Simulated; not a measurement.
# Structural relaxation of random alloy of the zinc-blende GaP-GaAs line, x = 0.875 (64 atoms)

How does random alloy of the zinc-blende GaP-GaAs line, x = 0.875 (64 atoms) relax, and what do bonds, charges and levels look like afterwards?

Main program and level: unnamed code; Kohn-Sham DFT, PBE, PAW (set soft_2), plane waves.

## Step 1: Starting point

The cell holds 64 atoms: 32 Ga, 28 As and 4 P. Its edges and angles: a = 11.440 Å, b = 11.440 Å, c = 11.440 Å, α = 90.0°, β = 90.0°, γ = 90.0°. It derives from GaP (zinc-blende GaP-GaAs) and GaAs, repeated 2×2×2. Zinc-blende GaP-GaAs: 64 atoms, 28 of 32 P sites given to As at random, cell and internal coordinates interpolated linearly between the end members (Vegard's rule); not relaxed, displaced by a Gaussian of 0.02 Å. Lattice constants are starting values near those of PBE.

Before any run, some limits are plain. The host structure and its lattice constant were typed by rule, without a check against the phase diagram. Only the Γ point is sampled in the main run, in a cell whose shortest periodic width is 11 Å.

## Step 2: Single point at the start

The forces at the start show how far the geometry lies from a minimum of this functional.

The input, input.yaml:

```yaml
crystal:
  lattice:
    - [11.44, 0.0, 0.0]
    - [0.0, 11.44, 0.0]
    - [0.0, 0.0, 11.44]
  atoms:
    - { symbol: Ga, position: [0.00284, 0.99893, 0.99908] }
    - { symbol: As, position: [0.12312, 0.12651, 0.12098] }
    - { symbol: Ga, position: [0.00305, 0.24867, 0.25056] }
    - { symbol: P, position: [0.12456, 0.37756, 0.3714] }
    - { symbol: Ga, position: [0.24944, 0.99933, 0.25198] }
    - { symbol: P, position: [0.37308, 0.1247, 0.37347] }
    - { symbol: Ga, position: [0.25007, 0.25102, 0.99808] }
    - { symbol: As, position: [0.377, 0.37658, 0.12588] }
    - { symbol: Ga, position: [0.00157, 0.9988, 0.49979] }
    - { symbol: As, position: [0.12336, 0.12453, 0.62593] }
    - { symbol: Ga, position: [0.99879, 0.24931, 0.7488] }
    - { symbol: As, position: [0.12352, 0.37383, 0.87498] }
    - { symbol: Ga, position: [0.24805, 0.00041, 0.7529] }
    - { symbol: As, position: [0.3763, 0.12466, 0.87345] }
    - { symbol: Ga, position: [0.24869, 0.25296, 0.50009] }
    - { symbol: As, position: [0.37389, 0.37533, 0.62867] }
    - { symbol: Ga, position: [0.00021, 0.50108, 0.00052] }
    - { symbol: As, position: [0.12438, 0.623, 0.12439] }
    - { symbol: Ga, position: [0.99963, 0.75103, 0.25147] }
    - { symbol: As, position: [0.12663, 0.8755, 0.37655] }
    - { symbol: Ga, position: [0.24868, 0.50219, 0.2509] }
    - { symbol: As, position: [0.37448, 0.62585, 0.37487] }
    - { symbol: Ga, position: [0.25198, 0.75266, 0.00382] }
    - { symbol: As, position: [0.37256, 0.87248, 0.12412] }
    - { symbol: Ga, position: [0.00028, 0.50153, 0.50055] }
    - { symbol: As, position: [0.12146, 0.62446, 0.62645] }
    - { symbol: Ga, position: [0.0004, 0.75133, 0.74961] }
    - { symbol: As, position: [0.12465, 0.87533, 0.87572] }
    - { symbol: Ga, position: [0.25035, 0.50021, 0.74883] }
    - { symbol: As, position: [0.37566, 0.62521, 0.87697] }
    - { symbol: Ga, position: [0.2521, 0.75032, 0.49934] }
    - { symbol: As, position: [0.37388, 0.87574, 0.62514] }
    - { symbol: Ga, position: [0.4994, 8.0e-05, 0.99892] }
    - { symbol: P, position: [0.62622, 0.12422, 0.12714] }
    - { symbol: Ga, position: [0.50071, 0.25104, 0.24809] }
    - { symbol: As, position: [0.6253, 0.37629, 0.37333] }
    - { symbol: Ga, position: [0.74953, 6.0e-05, 0.2476] }
    - { symbol: As, position: [0.87555, 0.12648, 0.3735] }
    - { symbol: Ga, position: [0.75061, 0.24771, 0.99993] }
    - { symbol: As, position: [0.87218, 0.37696, 0.12571] }
    - { symbol: Ga, position: [0.49996, 0.99864, 0.50223] }
    - { symbol: P, position: [0.62844, 0.12175, 0.62716] }
    - { symbol: Ga, position: [0.50285, 0.25059, 0.7479] }
    - { symbol: As, position: [0.62651, 0.37468, 0.87394] }
    - { symbol: Ga, position: [0.74785, 0.00096, 0.75139] }
    - { symbol: As, position: [0.87391, 0.12591, 0.873] }
    - { symbol: Ga, position: [0.7514, 0.25008, 0.49967] }
    - { symbol: As, position: [0.87482, 0.37652, 0.62631] }
    - { symbol: Ga, position: [0.50093, 0.50024, 0.00014] }
    - { symbol: As, position: [0.62608, 0.62541, 0.12619] }
    - { symbol: Ga, position: [0.49946, 0.74574, 0.25182] }
    - { symbol: As, position: [0.62882, 0.87577, 0.37482] }
    - { symbol: Ga, position: [0.74976, 0.49979, 0.25003] }
    - { symbol: As, position: [0.87304, 0.6241, 0.37326] }
    - { symbol: Ga, position: [0.75043, 0.74948, 0.00087] }
    - { symbol: As, position: [0.87469, 0.87672, 0.12537] }
    - { symbol: Ga, position: [0.50383, 0.49668, 0.49887] }
    - { symbol: As, position: [0.62658, 0.62942, 0.62457] }
    - { symbol: Ga, position: [0.50008, 0.7496, 0.75233] }
    - { symbol: As, position: [0.6245, 0.87619, 0.87444] }
    - { symbol: Ga, position: [0.74778, 0.50055, 0.75088] }
    - { symbol: As, position: [0.87726, 0.62481, 0.87392] }
    - { symbol: Ga, position: [0.75098, 0.75042, 0.50049] }
    - { symbol: As, position: [0.87487, 0.87703, 0.62565] }
kpoints:
  mp_grid: { grid: [1, 1, 1] }
hamiltonian:
  xc: pbe
scf:
  occupations: { method: fermi_dirac, width: 0.025 }
output:
  forces: true
```

Run with:

```
dft run input.yaml --threads 4 --pin off --max-ram 8192MiB --backend cpu --events-out ev --progress --plain --runs-dir out
```

Numbers of over 12 decimals in the logs are rounded to 6 here.

Output:

```text
Engine: dft, x86_64-unknown-linux-gnu
Pseudopotentials: kind: paw
Pseudopotential: Ga, paw, valence charge 13, recommended cutoff 420 eV (normal), Ga.paw
Pseudopotential: As, paw, valence charge 15, recommended cutoff 420 eV (normal), As.paw
Pseudopotential: P, paw, valence charge 5, recommended cutoff 420 eV (normal), P.paw
Functional definition: PBE
  parameter kappa = 0.804
  parameter beta = 0.066725
  exchange = pbe_x(kappa = kappa, mu = beta*pi^2/3)
  correlation = pbe_c(beta = beta)
Crystal: 64 atoms, lattice volume = 1497.194 Å³
Basis set: ecut = 420 eV, 29279 PW (Γ), exchange–correlation on 160×160×160 points (8 copies of the dense FFT grid, shifted against one another)
Bands: 492, of which v1, the nominal top of the filled ones, is band 428 counted from 1 (427 counted from 0)
Symmetry: 1 space group operations
Space group: P1 (ITA 1), of the structure as read, at distance tolerance 1.1e-4 Å
k-points: 1
Non-local potential: Ga, projectors of the file, l = 0: 2, l = 1: 2, l = 2: 3, l = 3: 1
Non-local potential: As, projectors of the file, l = 0: 2, l = 1: 2, l = 2: 3, l = 3: 1
Non-local potential: P, projectors of the file, l = 0: 2, l = 1: 2, l = 2: 2
PAW form: soft (Blöchl's): semilocal exchange-correlation on the pseudo side does not see the compensation charge
PAW one-centre angular grid: Ga, 590 points (default); XC on 64 Gauss nodes
PAW one-centre angular grid: As, 590 points (default); XC on 64 Gauss nodes
PAW one-centre angular grid: P, 110 points (default); XC on 64 Gauss nodes
Initial density: superposition of atomic densities (neutral atoms: chi_scale 0, normalization atom), corrected by the library's trained network
Initial wavefunctions: pseudopotential atomic-orbital guess
Functional: x = pbe(κ = 0.804, μ = 0.219515), c = pbe(β = 0.066725)
SCF iter   1: F=—  HF=-260067.516327 eV  |F-HF|=—  |Δ(HF+E_count)|=         —  Δρ=1.95e-3  dr2=3.39e-2  ethr=1.77e-3  ⟨swp⟩=7.0  Hψ=1919  notcnv=0  defer=5
preconditioner: auto → Resta (q_TF=auto, 2.486 Å⁻¹)  ε∞=3.8  [insulator: Δε(μ)=0.270 eV  Ē_g=13.727 eV  σ=0.025 eV  W_gap=0.99  n_scr=388 (ndim 8)  ℏωp=23.0 eV  f_vac=0.091  D(μ)=0.85/eV (n_scr^D=0)  ε∞_Penn≈3.8]
SCF iter   2: F=—  HF=-260067.477149 eV  |F-HF|=—  |Δ(HF+E_count)|=   3.92e-2  Δρ=7.97e-4  dr2=7.43e-3  ethr=3.96e-6  ⟨swp⟩=3.0  Hψ=1010  notcnv=0  defer=51
SCF iter   3: F=—  HF=-260067.478357 eV  |F-HF|=—  |Δ(HF+E_count)|=   1.21e-3  Δρ=4.88e-4  dr2=1.76e-3  ethr=8.69e-7  ⟨swp⟩=2.0  Hψ=861  notcnv=0  defer=51
SCF iter   4: F=—  HF=-260067.477040 eV  |F-HF|=—  |Δ(HF+E_count)|=   1.32e-3  Δρ=1.44e-4  dr2=2.44e-4  ethr=2.06e-7  ⟨swp⟩=3.0  Hψ=1085  notcnv=0  defer=51
SCF iter   5: F=—  HF=-260067.477149 eV  |F-HF|=—  |Δ(HF+E_count)|=   1.09e-4  Δρ=3.72e-5  dr2=2.68e-5  ethr=2.85e-8  ⟨swp⟩=2.0  Hψ=861  notcnv=0  defer=51
SCF iter   6: F=—  HF=-260067.477237 eV  |F-HF|=—  |Δ(HF+E_count)|=   8.79e-5  Δρ=3.04e-5  dr2=9.08e-6  ethr=3.13e-9  ⟨swp⟩=2.0  Hψ=862  notcnv=0  defer=51
SCF iter   7: F=—  HF=-260067.477243 eV  |F-HF|=—  |Δ(HF+E_count)|=   6.13e-6  Δρ=6.84e-6  dr2=7.33e-7  ethr=1.06e-9  ⟨swp⟩=2.0  Hψ=722  notcnv=0  defer=51
SCF iter   8: F=—  HF=-260067.477245 eV  |F-HF|=—  |Δ(HF+E_count)|=   1.38e-6  Δρ=3.16e-6  dr2=1.64e-7  ethr=8.57e-11  ⟨swp⟩=3.0  Hψ=920  notcnv=0  defer=51
SCF iter   9: F=-260067.477245 eV  HF=-260067.477245 eV  |F-HF|=3.26e-9  |Δ(HF+E_count)|=   2.88e-8  Δρ=1.22e-6  dr2=1.45e-8  ethr=1.17e-11  ⟨swp⟩=4.0  Hψ=1734  notcnv=0
SCF 1 converged in 9 iterations: F = -260067.477245 eV  dr2 = 1.45e-8
  greatest PAW one-centre occupation: 0.999 electrons in one spin orbital (limit 2), on the As atom at site 1 (counted from 0), in its partial waves of l = 2
SCF converged after 9 iterations
Free energy (F): -260067.477245 eV
Harris-Foulkes:  -260067.477245 eV  (|F-HF|=3.26e-9)
Internal energy: -260067.473276 eV  (E = F + TS)
E sigma→0 (E₀):  -260067.475260 eV
Entropy (-TS):   -0.003968 eV (-0.062 meV/atom)
Fermi energy:    7.642790 eV
--- Per-component energies (eV) ---
  E_band       = -9417.147003
  E_kinetic    = 6862.533067
  E_local      = -123399.862152  (includes V_loc(G=0)·N_el)
  E_nonlocal   = -5028.814649
  E_hartree    = 61602.519287
  E_xc         = -4654.402658
  E_vxc        = -4292.913960  (∫ρ·V_xc dr)
  E_paw        = -117346.887862  (= ΣΔE_a)
  E_vpaw       = -6763.102356  (= ΣTr[D̂ρ^β])
  E_aug_tail   = -0.003936  (compensation charges beyond the density's cutoff)
  E_ewald      = -78102.554375
  E_smearing   = -0.003968  (= −TS)
  E_closure    = 0.000000  (closes the sum)
  Σ components = -260067.477245   (vs F -260067.477245, Δ=0.00e0)
--- Forces (eV/Å), atoms counted from 1 ---
  atom   1  Ga    -0.49720280     0.16702102    -0.05735306
  atom   2  As     0.42594663    -0.16474846     0.39321845
  atom   3  Ga    -0.04948324     0.59427685     0.05875672
  atom   4  P      0.07644760    -0.11658254     0.39183274
  atom   5  Ga     0.23792767     0.48322404    -0.09588881
  atom   6  P      0.24837493     0.15695829     0.21026435
  atom   7  Ga     0.19224372     0.02599581     0.08429915
  atom   8  As    -0.30965550    -0.06662877    -0.11068471
  atom   9  Ga    -0.23444077     0.20032890    -0.00356151
  atom  10  As     0.19671512     0.10637857    -0.15389268
  atom  11  Ga    -0.00594864     0.11275485     0.04585070
  atom  12  As     0.08739310     0.17824684    -0.11140744
  atom  13  Ga     0.12912469     0.01783716    -0.24862584
  atom  14  As     0.01605395     0.19810934     0.06676408
[...]
atom  63  Ga     0.20210258     0.12017639    -0.08933009
  atom  64  As    -0.01590130    -0.08966850    -0.00417421
  max |Σ_I F_I| component: 1.69e-6 eV/Å
```

Elapsed: 13 s, on 4 threads of Intel Xeon Platinum 8488C (Sapphire Rapids), shared host; peak memory 2.3 GiB.

The run gave:

```yaml
free_energy: -260067.4772 eV
free_energy_per_atom: -4063.5543 eV/atom
scf_cycles: 9
r_m_s_force_component: 0.2566 eV/Å
longest_force: 0.8968 eV/Å
fermi_energy: 7.643 eV
```

The r.m.s. force component of 0.26 eV/Å sets the starting point.

Length of the force by element:

| element | coordination | atoms | mean length of the force (eV/Å) | spread | least | most |
| --- | --- | --- | --- | --- | --- | --- |
| As | all | 28 | 0.364 | 0.174 | 0.0912 | 0.897 |
| Ga | all | 32 | 0.429 | 0.204 | 0.119 | 0.796 |
| P | all | 4 | 0.450 | 0.116 | 0.361 | 0.647 |

## Step 3: Cell and atoms relaxed

The cell is relaxed with the atoms, since the starting lattice needn't suit this functional.

Changes to input.yaml since step 2:

```diff
@@ -15 +15,5 @@
   forces: true
+relax:
+  f_tol: 0.04
+  max_steps: 150
+  cell: {}
```

Output:

```text
[...]
Crystal: 64 atoms, lattice volume = 1497.194 Å³
Basis set: ecut = 420 eV, 29279 PW (Γ), exchange–correlation on 160×160×160 points (8 copies of the dense FFT grid, shifted against one another)
Bands: 514, of which v1, the nominal top of the filled ones, is band 428 counted from 1 (427 counted from 0)
Symmetry: 1 space group operations
[...]
k-points: 1
[...]
SCF iter   1: F=—  HF=-260067.514266 eV  |F-HF|=—  |Δ(HF+E_count)|=         —  Δρ=1.95e-3  dr2=3.38e-2  ethr=1.77e-3  ⟨swp⟩=7.0  Hψ=1989  notcnv=0
[...]
SCF iter   9: F=-260067.477245 eV  HF=-260067.477245 eV  |F-HF|=2.97e-9  |Δ(HF+E_count)|=   3.62e-8  Δρ=1.15e-6  dr2=1.27e-8  ethr=1.17e-11  ⟨swp⟩=4.0  Hψ=1759  notcnv=0
SCF 1 converged in 9 iterations: F = -260067.477245 eV  dr2 = 1.27e-8
[...]
relax step   1: F+E_penalty+E_count = -260067.47724459 eV  Δ(F+E_penalty+E_count) = +0.000e0 eV  max|allowed force component| = 7.763e-1 eV/Å  Δτ_max = 0.0000 Å  P = +0.036 GPa  Ω = 1497.194 Å³  (9 SCF iters, dr2 threshold 1.00e-7 eV, accepted)
[...]
relax step   2: F+E_penalty+E_count = -260068.03407494 eV  Δ(F+E_penalty+E_count) = -5.568e-1 eV  max|allowed force component| = 1.828e-1 eV/Å  Δτ_max = 0.1004 Å  P = +0.018 GPa  Ω = 1494.678 Å³  energy of the carried Pulay correction = +5.218e-4 eV  (7 SCF iters, dr2 threshold 6.40e-6 eV, accepted)
[...]
relax step   3: F+E_penalty+E_count = -260068.06934422 eV  Δ(F+E_penalty+E_count) = -3.527e-2 eV  max|allowed force component| = 3.608e-2 eV/Å  Δτ_max = 0.0397 Å  P = +0.014 GPa  Ω = 1494.714 Å³  energy of the carried Pulay correction = +5.145e-4 eV  (6 SCF iters, dr2 threshold 2.09e-6 eV, accepted)
[...]
relax step   4: F+E_penalty+E_count = -260068.07096548 eV  Δ(F+E_penalty+E_count) = -1.621e-3 eV  max|allowed force component| = 2.171e-3 eV/Å  Δτ_max = 0.0070 Å  P = +0.003 GPa  Ω = 1494.983 Å³  energy of the carried Pulay correction = +4.586e-4 eV  (7 SCF iters, dr2 threshold 1.57e-8 eV, accepted)
[...]
relax step   5: F+E_penalty+E_count = -260068.07096604 eV  Δ(F+E_penalty+E_count) = -5.599e-7 eV  max|allowed force component| = 2.172e-3 eV/Å  Δτ_max = 0.0000 Å  P = +0.002 GPa  Ω = 1494.983 Å³  stress off target by 3.78e-3 GPa  SCF on the basis re-selected at this cell (its energy is not comparable with the rows above)  (4 SCF iters)
basis re-selected at this cell: Δ(F+E_penalty+E_count) = -5.599e-7 eV, ΔP = -0.001 GPa vs the last step (what re-selecting the basis moved, of the pressure what is left beyond the Pulay correction that the steps carried, after the strain that the cell walked since its last selection, [...]
SCF converged after 4 iterations
Free energy (F): -260068.070966 eV
[...]
Internal energy: -260068.067839 eV  (E = F + TS)
E sigma→0 (E₀):  -260068.069403 eV
Entropy (-TS):   -0.003127 eV (-0.049 meV/atom)
Fermi energy:    7.664195 eV
[...]
--- Forces (eV/Å), atoms counted from 1 ---
  atom   1  Ga     0.00000488    -0.00095704    -0.00129474
  atom   2  As     0.00054718     0.00005534    -0.00006839
  atom   3  Ga    -0.00103546     0.00204596    -0.00047457
  atom   4  P     -0.00058024    -0.00144422    -0.00017710
  atom   5  Ga     0.00019321    -0.00128638     0.00182807
  atom   6  P      0.00110878    -0.00090475    -0.00085520
  atom   7  Ga    -0.00080527     0.00011728    -0.00058435
  atom   8  As     0.00067619    -0.00142661     0.00071221
  atom   9  Ga     0.00030157    -0.00112828     0.00046613
  atom  10  As     0.00073577    -0.00031249    -0.00054186
  atom  11  Ga    -0.00008248     0.00074077     0.00111738
  atom  12  As     0.00040496    -0.00127432     0.00079405
  atom  13  Ga    -0.00042334     0.00017467     0.00031903
  atom  14  As    -0.00055454    -0.00031571    -0.00040638
[...]
atom  63  Ga    -0.00009234     0.00016747    -0.00141003
  atom  64  As    -0.00005497     0.00196460    -0.00013472
  max |Σ_I F_I| component: 2.29e-6 eV/Å
--- Stress (GPa, compression-positive) ---
        0.002324      -0.000854       0.001044
       -0.000854       0.001560      -0.000526
        0.001044      -0.000526       0.002287
  P = ⅓ Tr σ = 0.0021 GPa (0.021 kbar)
--- Relaxed structure (4 steps of the walk, 4 accepted, 1 SCFs on fresh bases) ---
  F+E_penalty+E_count = -260068.07096604 eV   max|allowed force component| = 2.172e-3 eV/Å   (the final SCF, on the basis selected at the relaxed cell)
  cell:  # Å, volume = 1494.9829 Å³
    - [11.433928, 0.00029391, -0.000165776]
    - [0.00029391, 11.434916, 0.00013054]
    - [-0.000165776, 0.00013054, 11.434253]
  atoms:
    - { symbol: Ga, position: [-7.459418004987088e-5, 1.000813, 1.000570] }
    - { symbol: As, position: [0.126196, 0.126230, 0.127193] }
    - { symbol: Ga, position: [0.00303786, 0.253385, 0.253895] }
    - { symbol: P, position: [0.126370, 0.373810, 0.375071] }
[...]
- { symbol: As, position: [0.874017, 0.876517, 0.624949] }
```

Elapsed: 61 s, on 4 threads; peak memory 2.4 GiB; 3.7 min of CPU time.

The steps of the relaxation:

| step | energy less that of the first step (eV) | largest force component (eV/Å) | pressure (GPa) | volume (Å³) |
| --- | --- | --- | --- | --- |
| 1 | 0.0000 | 0.7763 | 0.04 | 1497.19 |
| 2 | -0.5568 | 0.1828 | 0.02 | 1494.68 |
| 3 | -0.5921 | 0.0361 | 0.01 | 1494.71 |
| 4 | -0.5937 | 0.0022 | 0.00 | 1494.98 |
| 5* | -0.5937 | 0.0022 | 0.00 | 1494.98 |

Relaxation steps marked * repeat the geometry before them on a plane-wave basis chosen anew for their cell, so energy and pressure can jump there.

| cell as run | before | after | change |
| --- | --- | --- | --- |
| a (Å) | 11.440 | 11.434 | -0.1 % |
| b (Å) | 11.440 | 11.435 | -0.0 % |
| c (Å) | 11.440 | 11.434 | -0.1 % |
| volume (Å³/atom) | 23.39 | 23.36 | -0.1 % |

The atoms that moved most (Å, as changes of fractional coordinates times the final cell):

| atom | dx | dy | dz | length |
| --- | --- | --- | --- | --- |
| Ga41 | -0.003 | 0.099 | -0.028 | 0.103 |
| Ga15 | 0.026 | -0.032 | -0.080 | 0.090 |
| Ga25 | 0.038 | -0.066 | -0.044 | 0.088 |
| Ga35 | -0.009 | -0.082 | 0.025 | 0.087 |
| Ga33 | 0.046 | 0.041 | 0.052 | 0.081 |
| As2 | 0.035 | -0.003 | 0.071 | 0.079 |
| Ga5 | 0.055 | 0.052 | 0.022 | 0.079 |
| P42 | -0.052 | 0.041 | -0.038 | 0.076 |

The relaxation changed the energy by -9.28 meV/atom, and atoms moved by 0.049 Å r.m.s., 0.10 Å at most.

## Step 4: Structure statistics after relaxation

Bonds before and after, by the cutoffs listed below:

| pair | bonds before | bonds after | mean before (Å) | mean after (Å) | spread before (Å) | spread after (Å) |
| --- | --- | --- | --- | --- | --- | --- |
| Ga-As | 112 | 112 | 2.477 | 2.484 | 0.026 | 0.005 |
| Ga-P | 16 | 16 | 2.476 | 2.416 | 0.031 | 0.005 |

Density 4.95 g/cm³, 23.36 Å³ an atom.

g(r), total and by pair (bins of 0.2 Å):

| r (Å) | total | Ga-Ga | Ga-As | Ga-P | As-As | As-P | P-P |
| --- | --- | --- | --- | --- | --- | --- | --- |
| 2.40 | 6.10 | 0.00 | 12.15 | 12.65 | 0.00 | 0.00 | 0.00 |
| 2.60 | 0.00 | 0.00 | 0.00 | 0.00 | 0.00 | 0.00 | 0.00 |
| 2.80 | 0.00 | 0.00 | 0.00 | 0.00 | 0.00 | 0.00 | 0.00 |
| 3.00 | 0.00 | 0.00 | 0.00 | 0.00 | 0.00 | 0.00 | 0.00 |
| 3.20 | 0.00 | 0.00 | 0.00 | 0.00 | 0.00 | 0.00 | 0.00 |
| 3.40 | 0.00 | 0.00 | 0.00 | 0.00 | 0.00 | 0.00 | 0.00 |
| 3.60 | 0.00 | 0.00 | 0.00 | 0.00 | 0.00 | 0.00 | 0.00 |
| 3.80 | 0.00 | 0.00 | 0.00 | 0.00 | 0.00 | 0.00 | 0.00 |
| 4.00 | 6.75 | 13.30 | 0.00 | 0.00 | 13.60 | 13.81 | 13.75 |
| 4.20 | 0.10 | 0.41 | 0.00 | 0.00 | 0.00 | 0.00 | 0.00 |
| 4.40 | 0.00 | 0.00 | 0.00 | 0.00 | 0.00 | 0.00 | 0.00 |
| 4.60 | 0.78 | 0.00 | 1.52 | 1.70 | 0.00 | 0.00 | 0.00 |
| 4.80 | 4.19 | 0.00 | 8.43 | 8.25 | 0.00 | 0.00 | 0.00 |
| 5.00 | 0.00 | 0.00 | 0.00 | 0.00 | 0.00 | 0.00 | 0.00 |
| 5.20 | 0.00 | 0.00 | 0.00 | 0.00 | 0.00 | 0.00 | 0.00 |
| 5.40 | 0.00 | 0.00 | 0.00 | 0.00 | 0.00 | 0.00 | 0.00 |
| 5.60 | 0.49 | 1.01 | 0.00 | 0.00 | 0.90 | 0.99 | 2.31 |
| 5.80 | 1.22 | 2.39 | 0.00 | 0.00 | 2.54 | 2.27 | 2.27 |
| 6.00 | 0.00 | 0.00 | 0.00 | 0.00 | 0.00 | 0.00 | 0.00 |
| 6.20 | 2.83 | 0.00 | 5.65 | 5.78 | 0.00 | 0.00 | 0.00 |
| 6.40 | 0.04 | 0.00 | 0.10 | 0.00 | 0.00 | 0.00 | 0.00 |
| 6.60 | 0.00 | 0.00 | 0.00 | 0.00 | 0.00 | 0.00 | 0.00 |
| 6.80 | 0.04 | 0.15 | 0.00 | 0.00 | 0.00 | 0.00 | 0.00 |
| 7.00 | 4.47 | 8.81 | 0.00 | 0.00 | 9.02 | 9.52 | 6.07 |
| 7.20 | 0.03 | 0.14 | 0.00 | 0.00 | 0.00 | 0.00 | 0.00 |
| 7.40 | 2.62 | 0.00 | 5.24 | 5.39 | 0.00 | 0.00 | 0.00 |
| 7.60 | 0.07 | 0.00 | 0.15 | 0.00 | 0.00 | 0.00 | 0.00 |
| 7.80 | 0.00 | 0.00 | 0.00 | 0.00 | 0.00 | 0.00 | 0.00 |

Bonds by pair of elements; cutoffs follow the first minimum of g(r), held within bounds set by covalent radii, and pairs that aren't listed don't count as bonded:

| pair A-B | cutoff (Å) | bonds | mean length (Å) | spread (Å) | shortest (Å) | B about A | A about B |
| --- | --- | --- | --- | --- | --- | --- | --- |
| Ga-As | 2.88 | 112 | 2.48 | 0.005 | 2.47 | 3.5 | 4 |
| Ga-P | 2.83 | 16 | 2.42 | 0.005 | 2.41 | 0.5 | 4 |

How many atoms have how many bonded neighbours:

| element | mean | 4 |
| --- | --- | --- |
| As | 4 | 28 |
| Ga | 4 | 32 |
| P | 4 | 4 |

Bond angles (no mean is given where the spread exceeds 20°):

| angle | count | mean (°) | spread (°) |
| --- | --- | --- | --- |
| Ga-As-Ga | 168 | 110 | 0.8 |
| As-Ga-As | 147 | 109 | 0.7 |
| As-Ga-P | 42 | 110 | 0.7 |
| Ga-P-Ga | 24 | 110 | 0.8 |
| P-Ga-P | 3 | 112 | 0.1 |

Rings of the network by King's shortest-path rule, up to 12 atoms, one path for each pair of neighbours; H, halogens, alkali and alkaline-earth atoms are left out, and the last column divides by all other atoms, bonded or not:

| ring size (atoms) | rings | per network atom |
| --- | --- | --- |
| 6 | 127 | 1.98 |

Counting bonds as in the table, all As atoms have 4, all Ga atoms have 4 and all P atoms have 4 bonded neighbours. The Ga-As-Ga angle averages 110° with a spread of 0.8°. All rings counted have 6 atoms.

(Continued in part 2 of 3.)

[Logs are printed without paths, hosts, clocks, repeated set-up lines and the standing remarks that a program may print on its own settings, such as how far it seeks lower states.]

[Hosts, paths, dates, database ids (printed as entryN), source tags and the programs' standing remarks are cut or masked in the printed files.]
